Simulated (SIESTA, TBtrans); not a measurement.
## Green-function transport: 1,7-heptanedithiolate between adatoms on two Al(111) faces, 3 x 3 cell

A study of how the conductance of 1,7-heptanedithiolate between adatoms on two Al(111) faces, 3 x 3 cell changes with the level of theory. The current runs along the third cell vector; the first and last atoms are layers of the leads.

Calculated with SIESTA 5.4.2 and TBtrans 5.4.2; PBE, numerical atomic orbitals (DZP), PseudoDojo norm-conserving files converted to PSML; other levels are named step by step, in the first sound run; inputs show where later runs differ.

### Step 1. The starting structure

The cell holds 97 atoms: 74 Al, 2 S, 14 H and 7 C. Cell: a = 8.570 Å, b = 8.570 Å, c = 33.550 Å, α = 90.0°, β = 90.0°, γ = 60.0°. Regions: left electrode layer, 27 atoms (27 Al); scattering region, 43 atoms (20 Al, 2 S, 14 H and 7 C); right electrode layer, 27 atoms (27 Al). The structure's axis is c.

### Step 2. The electrode

First the electrode alone: a periodic run of one principal layer, saved for the self-energies. Its Fermi level is the reference for all that follows.

Input file ELEC.fdf:

```
SystemLabel ELEC
NumberOfAtoms 27
NumberOfSpecies 4
%block ChemicalSpeciesLabel
  1 13 Al
  2 16 S
  3 1 H
  4 6 C
%endblock ChemicalSpeciesLabel
LatticeConstant 1.0 Ang
%block LatticeVectors
  8.570134 0.000000 0.000000
  4.285067 7.421954 0.000000
  0.000000 0.000000 6.997485
%endblock LatticeVectors
AtomicCoordinatesFormat Ang
%block AtomicCoordinatesAndAtomicSpecies
  0.000000 0.000000 1.166248 1
  1.428356 2.473985 1.166248 1
  2.856711 4.947969 1.166248 1
  2.856711 0.000000 1.166248 1
  4.285067 2.473985 1.166248 1
  5.713423 4.947969 1.166248 1
  5.713423 0.000000 1.166248 1
  7.141778 2.473985 1.166248 1
  8.570134 4.947969 1.166248 1
  1.428356 0.824662 3.498743 1
  2.856711 3.298646 3.498743 1
  4.285067 5.772631 3.498743 1
  4.285067 0.824662 3.498743 1
  5.713423 3.298646 3.498743 1
  7.141778 5.772631 3.498743 1
  7.141778 0.824662 3.498743 1
  8.570134 3.298646 3.498743 1
  9.998490 5.772631 3.498743 1
  2.856711 1.649323 5.831238 1
  4.285067 4.123308 5.831238 1
  5.713423 6.597292 5.831238 1
  5.713423 1.649323 5.831238 1
  7.141778 4.123308 5.831238 1
  8.570134 6.597292 5.831238 1
  8.570134 1.649323 5.831238 1
  9.998490 4.123308 5.831238 1
  11.426846 6.597292 5.831238 1
%endblock AtomicCoordinatesAndAtomicSpecies
XC.Functional GGA
XC.Authors PBE
PAO.BasisSize DZP
PAO.EnergyShift 0.01 Ry
PAO.SplitNorm 0.15
Mesh.Cutoff 250 Ry
ElectronicTemperature 300 K
Spin non-polarized
MaxSCFIterations 200
SCF.MustConverge true
SCF.DM.Tolerance 0.0001
SCF.H.Tolerance 0.001 eV
SCF.Mixer.Method Pulay
SCF.Mixer.Weight 0.05
SCF.Mixer.History 10
WriteMullikenPop 1
%block kgrid.MonkhorstPack
  4 0 0 0.0
  0 4 0 0.0
  0 0 14 0.0
%endblock kgrid.MonkhorstPack
Diag.ParallelOverK true
TS.HS.Save true
TS.DE.Save true
```

The run is started by

```bash
> OMP_NUM_THREADS=1 mpirun -n 4 siesta ELEC.fdf > dzp.lead.out
```

What it wrote:

```text
[set-up: chosen lines alone; mixer, timer, moment and ruler lines and repeats of a warning are left out throughout]
                           *  WELCOME TO SIESTA  *
reinit: Reading from file ELEC.fdf
reinit: System Label: ELEC
%block PAO.Basis                 # Define Basis set
# WARNING: This information might be incomplete!
Al                    2                    # Species label, number of l-shells
 n=3   0   2                         # n, l, Nzeta
   6.130      4.449
   1.000      1.000
 n=3   1   2 P   1                   # n, l, Nzeta, Polarization, NzetaPol
   7.969      5.883
   1.000      1.000
S                     2                    # Species label, number of l-shells
 n=3   0   2                         # n, l, Nzeta
   4.449      3.085
   1.000      1.000
 n=3   1   2 P   1                   # n, l, Nzeta, Polarization, NzetaPol
   5.501      3.851
   1.000      1.000
H                     1                    # Species label, number of l-shells
 n=1   0   2 P   1                   # n, l, Nzeta, Polarization, NzetaPol
   5.233      3.529
   1.000      1.000
C                     2                    # Species label, number of l-shells
 n=2   0   2                         # n, l, Nzeta
   4.484      3.048
   1.000      1.000
 n=2   1   2 P   1                   # n, l, Nzeta, Polarization, NzetaPol
   5.436      3.692
   1.000      1.000
%endblock PAO.Basis
siesta: System type = bulk
initatomlists: Number of atoms, orbitals, and projectors:     27   351   486
redata: Spin configuration                          = none
redata: Mesh Cutoff                                 =   250.0000 Ry
redata: Max. number of SCF Iter                     =      200
Total number of electrons:    81.000000
siesta: k-grid: Number of k-points = 124
Attempting to read DM from file... Failed...
InitMesh: MESH = 72 x 72 x 72 = 373248
InitMesh: Mesh cutoff (required, used) =   250.000   260.094 Ry
[...]
iscf     Eharris(eV)        E_KS(eV)     FreeEng(eV)     dDmax    Ef(eV) dHmax(eV)
   scf:    1    -1623.557224    -1700.601497    -1700.622582  1.646963 -4.659080  0.067453
   scf:    2    -1700.607585    -1700.604543    -1700.625588  0.001815 -4.660932  0.063900
   scf:    3    -1700.657862    -1700.631832    -1700.652139  0.031137 -4.695074  0.000674
   scf:    4    -1700.631819    -1700.631825    -1700.652141  0.000165 -4.694970  0.000379
   scf:    5    -1700.631820    -1700.631823    -1700.652142  0.000047 -4.695110  0.000053
SCF Convergence by DM+H criterion
max |DM_out - DM_in|         :     0.0000470320
max |H_out - H_in|      (eV) :     0.0000531692
SCF cycle converged after 5 iterations
[...]
siesta: E_KS(eV) =            -1700.6318
[...]
Max    0.000020    constrained
[...]
siesta: Final energy (eV):
siesta:  Band Struct. =    -738.589939
siesta:       Kinetic =     623.698105
siesta:       Hartree =       2.572968
siesta:         Edftu =       0.000000
siesta:       Eso     =       0.000000
siesta:    Ext. field =       0.000000
siesta:         Exch. =    -678.905535
siesta:         Corr. =    -116.845313
siesta:     Bulk bias =       0.000000
siesta:   Exch.-corr. =    -795.750847
siesta:  Ion-electron =    -570.476854
siesta:       Ion-ion =    -960.675194
siesta:       Ekinion =       0.000000
siesta: D3 dispersion =       0.000000
siesta:         Total =   -1700.631823
siesta:         Fermi =      -4.695110
[...]
WARNING: BASIS_ENTHALPY and BASIS_HARRIS_ENTHALPY files are deprecated. They will be removed in future releases.
[...]
Mulliken Atomic Populations:
Atom #   charge [q] valence [e]  Species
     1     0.000001    2.999999  Al
     2    -0.000001    3.000001  Al
     3    -0.000001    3.000001  Al
     4     0.000002    2.999998  Al
     5    -0.000000    3.000000  Al
     6    -0.000001    3.000001  Al
     7     0.000002    2.999998  Al
     8    -0.000001    3.000001  Al
     9     0.000000    3.000000  Al
    10     0.000000    3.000000  Al
    11    -0.000001    3.000001  Al
    12     0.000000    3.000000  Al
    13     0.000001    2.999999  Al
    14    -0.000001    3.000001  Al
    15     0.000000    3.000000  Al
    16     0.000001    2.999999  Al
    17    -0.000001    3.000001  Al
    18     0.000001    2.999999  Al
    19     0.000000    3.000000  Al
    20    -0.000002    3.000002  Al
    21    -0.000000    3.000000  Al
    22     0.000000    3.000000  Al
    23    -0.000001    3.000001  Al
    24     0.000002    2.999998  Al
    25     0.000000    3.000000  Al
    26    -0.000001    3.000001  Al
    27     0.000000    3.000000  Al
--------------------
 Total    -0.000000
[...]
Job completed
Job completed
```

Wall time 52 s (4 MPI ranks of Arm Neoverse V2, shared host); peak memory 1.5 GiB.

Numbers from this step:

- free energy: -1700.6521 eV
- Fermi energy: -4.695 eV
- orbitals: 351
- largest coupling past the next principal layer: 1.08e-7 eV

SIESTA lists orbital radii in bohr. The longest on the lead's atoms, 7.97 bohr, is 4.22 Å, so two such orbitals overlap up to 8.43 Å; the nearest atoms of layers two apart are 9.47 Å apart. The projectors of the pseudopotentials let the Hamiltonian reach a little farther than the overlap.

A principal layer may touch only the next one. The stored Hamiltonian's elements past the next layer are 1.1e-7 eV at most, small enough to leave out.

### Step 3. Self-consistent junction, 0 V, case PBE, DZP

This step: PBE, numerical atomic orbitals (DZP), PseudoDojo norm-conserving files converted to PSML; periodic run of the junction (SIESTA 5.4.2).

The junction runs as a periodic cell, and its Hamiltonian is saved for the transmission.

Input file DEV.fdf:

```
SystemLabel DEV
NumberOfAtoms 97
NumberOfSpecies 4
%block ChemicalSpeciesLabel
  1 13 Al
  2 16 S
  3 1 H
  4 6 C
%endblock ChemicalSpeciesLabel
LatticeConstant 1.0 Ang
%block LatticeVectors
  8.570134 0.000000 0.000000
  4.285067 7.421954 0.000000
  0.000000 0.000000 33.550267
%endblock LatticeVectors
AtomicCoordinatesFormat Ang
%block AtomicCoordinatesAndAtomicSpecies
  0.000000 0.000000 1.166248 1
  1.428356 2.473985 1.166248 1
  2.856711 4.947969 1.166248 1
  2.856711 0.000000 1.166248 1
  4.285067 2.473985 1.166248 1
  5.713423 4.947969 1.166248 1
  5.713423 0.000000 1.166248 1
  7.141778 2.473985 1.166248 1
  8.570134 4.947969 1.166248 1
  1.428356 0.824662 3.498743 1
  2.856711 3.298646 3.498743 1
  4.285067 5.772631 3.498743 1
  4.285067 0.824662 3.498743 1
  5.713423 3.298646 3.498743 1
  7.141778 5.772631 3.498743 1
  7.141778 0.824662 3.498743 1
  8.570134 3.298646 3.498743 1
  9.998490 5.772631 3.498743 1
  2.856711 1.649323 5.831238 1
  4.285067 4.123308 5.831238 1
  5.713423 6.597292 5.831238 1
  5.713423 1.649323 5.831238 1
  7.141778 4.123308 5.831238 1
  8.570134 6.597292 5.831238 1
  8.570134 1.649323 5.831238 1
  9.998490 4.123308 5.831238 1
  11.426846 6.597292 5.831238 1
  4.285067 2.473985 7.930483 1
  3.509970 0.990948 9.358665 2
  5.434332 0.174475 10.534974 3
[... 61 atom lines left out ...]
  5.713423 1.649323 32.384019 1
  7.141778 4.123308 32.384019 1
  8.570134 6.597292 32.384019 1
  8.570134 1.649323 32.384019 1
  9.998490 4.123308 32.384019 1
  11.426846 6.597292 32.384019 1
%endblock AtomicCoordinatesAndAtomicSpecies
XC.Functional GGA
XC.Authors PBE
PAO.BasisSize DZP
PAO.EnergyShift 0.01 Ry
PAO.SplitNorm 0.15
Mesh.Cutoff 250 Ry
ElectronicTemperature 300 K
Spin non-polarized
MaxSCFIterations 200
SCF.MustConverge true
SCF.DM.Tolerance 0.0001
SCF.H.Tolerance 0.001 eV
SCF.Mixer.Method Pulay
SCF.Mixer.Weight 0.05
SCF.Mixer.History 10
WriteMullikenPop 1
%block kgrid.MonkhorstPack
  4 0 0 0.0
  0 4 0 0.0
  0 0 2 0.0
%endblock kgrid.MonkhorstPack
%block TS.Elecs
  Left
  Right
%endblock TS.Elecs
%block TS.Elec.Left
  HS ELEC.TSHS
  chemical-potential Left
  semi-inf-direction -A3
  electrode-position 1
  bulk false
  Eta 0.0001 eV
  Out-of-core true
  tbt.Out-of-core false
%endblock TS.Elec.Left
%block TS.Elec.Right
  HS ELEC.TSHS
  chemical-potential Right
  semi-inf-direction +A3
  electrode-position end -1
  bulk false
  Eta 0.0001 eV
  Out-of-core true
  tbt.Out-of-core false
%endblock TS.Elec.Right
%block TS.ChemPots
  Left
  Right
%endblock TS.ChemPots
%block TS.ChemPot.Left
  mu V/2
  contour.eq
    begin
      C-Left
      T-Left
    end
%endblock TS.ChemPot.Left
%block TS.Contour.C-Left
  part circle
  from -40.0 eV + V/2 to -10 kT + V/2
  points 25
  method g-legendre
%endblock TS.Contour.C-Left
%block TS.Contour.T-Left
  part tail
  from prev to inf
  points 10
  method g-fermi
%endblock TS.Contour.T-Left
%block TS.ChemPot.Right
  mu -V/2
  contour.eq
    begin
      C-Right
      T-Right
    end
%endblock TS.ChemPot.Right
%block TS.Contour.C-Right
  part circle
  from -40.0 eV - V/2 to -10 kT - V/2
  points 25
  method g-legendre
%endblock TS.Contour.C-Right
%block TS.Contour.T-Right
  part tail
  from prev to inf
  points 10
  method g-fermi
%endblock TS.Contour.T-Right
TS.Elecs.Neglect.Principal true
TS.Contours.Eq.Pole 2.5 eV
%block TS.Contours.nEq
  neq
%endblock TS.Contours.nEq
%block TS.Contour.nEq.neq
  part line
  from -|V|/2 - 5 kT to |V|/2 + 5 kT
  delta 0.02 eV
  method mid-rule
%endblock TS.Contour.nEq.neq
SaveElectrostaticPotential true
DM.UseSaveDM true
SolutionMethod diagon
TS.HS.Save true
```

The run is started by

```bash
> OMP_NUM_THREADS=1 mpirun -n 4 siesta DEV.fdf > dzp.scf0.out
```

What it wrote:

```text
[set-up: chosen lines alone; mixer, timer, moment and ruler lines and repeats of a warning are left out throughout]
                           *  WELCOME TO SIESTA  *
reinit: Reading from file DEV.fdf
reinit: System Label: DEV
# WARNING: This information might be incomplete!
siesta: System type = bulk
initatomlists: Number of atoms, orbitals, and projectors:     97  1149  1494
redata: Spin configuration                          = none
redata: Mesh Cutoff                                 =   250.0000 Ry
redata: Max. number of SCF Iter                     =      200
Total number of electrons:   276.000000
siesta: k-grid: Number of k-points = 23
Attempting to read DM from file... Failed...
InitMesh: MESH = 72 x 72 x 320 = 1658880
InitMesh: Mesh cutoff (required, used) =   250.000   251.426 Ry
[...]
iscf     Eharris(eV)        E_KS(eV)     FreeEng(eV)     dDmax    Ef(eV) dHmax(eV)
   scf:    1    -6405.037488    -6606.292737    -6606.355610  1.913164 -4.593579 10.384796
   scf:    2    -6549.535060    -6603.412074    -6603.486844  0.046320 -4.388884 12.678561
   scf:    3    -6618.979480    -6619.708524    -6619.767879  0.018103 -4.461772  5.033892
   scf:    4    -6622.073554    -6621.117162    -6621.173674  0.021055 -4.411686  4.940782
   scf:    5    -6623.045856    -6622.851895    -6622.907556  0.077626 -4.365406  1.224610
   scf:    6    -6622.946479    -6622.932032    -6622.987925  0.001614 -4.361861  0.858327
   scf:    7    -6622.887433    -6623.017806    -6623.075127  0.003492 -4.346855  0.891424
   scf:    8    -6622.812977    -6623.055714    -6623.113107  0.011364 -4.339202  1.020957
   scf:    9    -6623.095285    -6623.091977    -6623.148755  0.008266 -4.282453  0.838480
   scf:   10    -6623.199854    -6623.169072    -6623.226880  0.001272 -4.285328  0.198210
   scf:   11    -6623.175241    -6623.176658    -6623.234883  0.002428 -4.278367  0.079504
   scf:   12    -6623.167131    -6623.175283    -6623.233325  0.001117 -4.279563  0.187398
   scf:   13    -6623.179266    -6623.178582    -6623.236777  0.001031 -4.276892  0.027387
   scf:   14    -6623.178916    -6623.178786    -6623.236956  0.000429 -4.275075  0.016845
   scf:   15    -6623.178903    -6623.178859    -6623.237068  0.000635 -4.274200  0.005132
   scf:   16    -6623.178878    -6623.178869    -6623.237081  0.000095 -4.273930  0.004382
   scf:   17    -6623.178890    -6623.178881    -6623.237099  0.000201 -4.273390  0.004438
   scf:   18    -6623.178886    -6623.178884    -6623.237104  0.000105 -4.273116  0.002148
   scf:   19    -6623.178883    -6623.178884    -6623.237106  0.000067 -4.273027  0.001287
   scf:   20    -6623.178882    -6623.178883    -6623.237107  0.000020 -4.272986  0.001031
   scf:   21    -6623.178875    -6623.178879    -6623.237107  0.000050 -4.272903  0.000595
SCF Convergence by DM+H criterion
max |DM_out - DM_in|         :     0.0000497860
max |H_out - H_in|      (eV) :     0.0005950193
SCF cycle converged after 21 iterations
[...]
siesta: E_KS(eV) =            -6623.1789
[...]
Max    1.211301    constrained
[...]
[... cut ...]
[...]
siesta: Final energy (eV):
siesta:  Band Struct. =   -2559.219288
siesta:       Kinetic =    2889.374858
siesta:       Hartree =   16125.298732
siesta:         Edftu =       0.000000
siesta:       Eso     =       0.000000
siesta:    Ext. field =       0.000000
siesta:         Exch. =   -2505.142911
siesta:         Corr. =    -374.213601
siesta:     Bulk bias =       0.000000
siesta:   Exch.-corr. =   -2879.356511
siesta:  Ion-electron =  -34752.814182
siesta:       Ion-ion =   11994.318224
siesta:       Ekinion =       0.000000
siesta: D3 dispersion =       0.000000
siesta:         Total =   -6623.178879
siesta:         Fermi =      -4.272903
[...]
WARNING: BASIS_ENTHALPY and BASIS_HARRIS_ENTHALPY files are deprecated. They will be removed in future releases.
[...]
dhscf: Vacuum level (max, mean) =   -0.446862   -0.944150 eV
[...]
Job completed
Job completed
```

The job ended after 14 min (4 MPI ranks; peak memory 2.4 GiB).

Numbers from this step:

| Property | Result |
| --- | --- |
| free energy | -6623.2371 eV |
| Fermi energy | -4.273 eV |
| orbitals | 1149 |

This run is periodic; the leads' self-energies come in only at the next step. The largest force on an atom between the electrode layers is 1.2 eV/Å, so this geometry lies well off its minimum at this level.

(Continued in part 2 of 2.)

[Logs are printed without paths, hosts, clocks, repeated set-up lines and the standing remarks that a program may print on its own settings, such as how far it seeks lower states.]

[Hosts, paths, dates, database ids (printed as entryN), source tags and the programs' standing remarks are cut or masked in the printed files.]

[The hand estimate by Mott's formula is printed only where it lies within 25 % of the full integral.]
